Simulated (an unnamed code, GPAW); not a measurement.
# Polarising O/Pb(111) with a field along the normal

The dipole of the cell at several fields, atoms fixed. What does the strongest field give, and what length does the slope stand for?

How it was computed: GPAW 26.7.0, plane waves (500 eV), PAW setups, PBE, 5×5 mesh, a dipole layer in the vacuum; geometry relaxed without an applied field with the unnamed code. The cell's area is 42.44 Å², and e/ε0 = 180.95 V Å.

What came out, but for one run:

| field (V/Å) | dipole (e Å) |
| --- | --- |
| −0.2 | −0.6440 |
| −0.1 | −0.3579 |
| −0.05 | −0.2149 |
| 0.05 | 0.0713 |
| 0.1 | 0.2144 |
| 0.2 | 0.5011 |
| 0.3 | ? |

To predict: What is the dipole at 0.3 V/Å?

Worked answer. A line through the 6 points has the slope α = 2.862 e Å per V/Å and the intercept p₀ = −0.0717 e Å (r.m.s. residual 1.7e−04). At 0.3 V/Å it gives p = −0.0717 + 2.862 × 0.3 = 0.7871 e Å; the run gives 0.7882 e Å, so the response stays linear to 0.1 % of the induced part. Dividing by ε0 and the area: α/(ε0 A) = 2.862 × 180.95 / 42.44 = 12.20 Å, against 9.74 Å between the outer nuclei.

Caveats: This is the electronic response alone; ions that move would add to it in polar layers. No run was spin-polarised, so magnetic states weren't tested. Spin-orbit coupling is left out, which matters for the heavier atoms here.

Wall times in the study that this comes from, which may hold more runs than are used here (PBE, Pb16O, 17 atoms), on shared hosts:

| program | run | k-mesh | cutoff | hardware | runs | wall time |
| --- | --- | --- | --- | --- | --- | --- |
| unnamed code | relaxation of atoms | 5×5×1 | 420 eV | 4 threads of Arm Neoverse N1 | 1 | 4 min |
